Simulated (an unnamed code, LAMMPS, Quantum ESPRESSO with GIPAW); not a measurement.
# B16K2O25: which units give the 11B lines?

The model is a borate glass of 43 atoms, B16K2O25, relaxed by DFT. Its 11B parameters were calculated by GIPAW (PBE, shifts against BF3·OEt2), field gradients by PAW.

Simulated spectrum: 11B fast MAS, 20 T (273.3 MHz), central transition to second order, lines broadened by 0.6 ppm; rigid lattice, with dipolar and J couplings and satellite transitions left out.

```
δ (ppm)  intensity
   19.2       0.00
   18.5       0.00
   17.7       0.00
   17.0       0.00
   16.3       0.02
   15.6       0.14
   14.8       0.23
   14.1       0.32
   13.4       0.45
   12.7       0.72
   12.0       0.85
   11.9       0.85
   11.2       0.76
   10.5       1.00
    9.8       0.80
    9.0       0.77
    8.9       0.78
    8.3       0.62
    7.6       0.45
    6.9       0.33
    6.1       0.20
    5.4       0.08
    4.7       0.02
    4.0       0.00
    3.2       0.00
    2.5       0.00
    1.8       0.00
    1.1       0.00
    0.3       0.01
   -0.4       0.13
   -0.9       0.57
   -1.1       0.33
   -1.9       0.02
   -2.6       0.20
   -2.9       0.58
   -3.3       0.25
   -4.0       0.01
   -4.8       0.00
   -5.5       0.00
   -6.1       0.00
```

Well-separated maxima, weaker and overlapping ones left out (ppm: height): 12.0: 0.85, 10.5: 1.00, 8.9: 0.78, -0.9: 0.57, -2.9: 0.58.

```
line  δ_iso (ppm)  span on the shift scale (ppm)  |C_Q| (MHz)   η_Q
   1         16.4                           25.6         2.74  0.33
   2         16.0                           39.6         2.54  0.48
   3         14.9                           19.8         2.42  0.38
   4         14.0                           12.9         2.56  0.12
   5         13.7                           12.9         2.55  0.05
   6         13.3                           33.1         2.30  0.46
   7         12.9                           11.0         2.48  0.07
   8         12.8                           20.8         2.55  0.12
   9         11.7                           10.2         2.38  0.19
  10         11.5                           36.3         2.38  0.35
  11         11.2                           15.0         2.42  0.08
  12         10.3                           41.3         2.24  0.50
  13          9.6                           19.3         2.21  0.22
  14          8.2                           30.4         2.13  0.39
  15         -0.8                            7.0         0.23  0.36
  16         -2.9                            4.6         0.20  0.93
```

Which structural unit stands behind each line?

In the model: B[3]: lines 1, 2, 3, 4, 5, 6, 7, 8, 9, 10, 11, 12, 13, 14; B[4]: lines 15, 16. The classes stand apart in shift or in quadrupolar coupling.

| atom | surroundings | further | mean bond (Å) | bridge angle (°) | δ_iso (ppm) |
| --- | --- | --- | --- | --- | --- |
| B6 | B[3] | next 3 B | 1.377 | 131 | 16.4 |
| B5 | B[3] | next 3 B | 1.381 | 124 | 16.0 |
| B15 | B[3] | next 3 B | 1.378 | 130 | 14.9 |
| B13 | B[3] | next 3 B | 1.375 | 133 | 14.0 |
| B14 | B[3] | next 3 B | 1.374 | 126 | 13.7 |
| B16 | B[3] | next 3 B | 1.376 | 134 | 13.3 |
| B8 | B[3] | next 3 B | 1.377 | 137 | 12.9 |
| B1 | B[3] | next 3 B | 1.374 | 137 | 12.8 |
| B11 | B[3] | next 3 B | 1.372 | 141 | 11.7 |
| B10 | B[3] | next 3 B | 1.377 | 136 | 11.5 |
| B4 | B[3] | next 3 B | 1.378 | 133 | 11.2 |
| B7 | B[3] | next 3 B | 1.377 | 140 | 10.3 |
| B3 | B[3] | next 3 B | 1.374 | 143 | 9.6 |
| B2 | B[3] | next 3 B | 1.375 | 141 | 8.2 |
| B9 | B[4] | next 4 B | 1.479 | 127 | -0.8 |
| B12 | B[4] | next 4 B | 1.480 | 138 | -2.9 |

Higher coordination shields B: the mean shift drops by 14 ppm for each further neighbour. Planar BO3 has the far larger coupling (P_Q 2.5 against 0.2 MHz), which broadens its line and pulls it towards the narrow BO4 line, the more so the weaker the magnet. Over the 14 sites of class B[3], δ_iso falls with the mean bridging angle, by 0.33 ppm for each degree (correlation -0.79). A cell this small, quenched at 100 K/ps, samples local units but gives no reliable shares of them. Strain and the lack of motion tend to raise the couplings of tetrahedral and modifier sites above measured ones. The response used a single k-point, (¼, ¼, ¼). In tests on three oxide cells of about 25 atoms that left errors of 1 to 3.5 ppm on Si and Al, under 1 ppm on B, Li and H and 5 to 12 ppm on O (r.m.s., against a shifted 2×2×2 mesh); other nuclei were not tested. Spans missed by up to 10 ppm on Si and Al and by tens of ppm on O, so none are given for anions. The reference line of 11B has a scatter of 0.19 ppm.

Measured cost of this study's runs, whether or not they are used above (PBE, K2B16O25, 43 atoms), on shared hosts:

| program | run | k-mesh | cutoff | hardware | wall time |
| --- | --- | --- | --- | --- | --- |
| unnamed code | SCF and fields at the nuclei | 2×2×2 | 420 eV | 4 threads of Arm Neoverse V1 | 27 s |

Each time is that of one step. Some steps read the files of earlier runs, which need not all be listed here.

[Logs are printed without paths, hosts, clocks, repeated set-up lines and the standing remarks that a program may print on its own settings, such as how far it seeks lower states.]

[Hosts, paths, dates, database ids (printed as entryN), source tags and the programs' standing remarks are cut or masked in the printed files.]

[Where a shifted k mesh is named, it is that of the shielding runs; field gradients and relaxations by the unnamed code can have run on the unshifted mesh.]

[This study's Quantum ESPRESSO runs used a patched development version (8.0dev).]
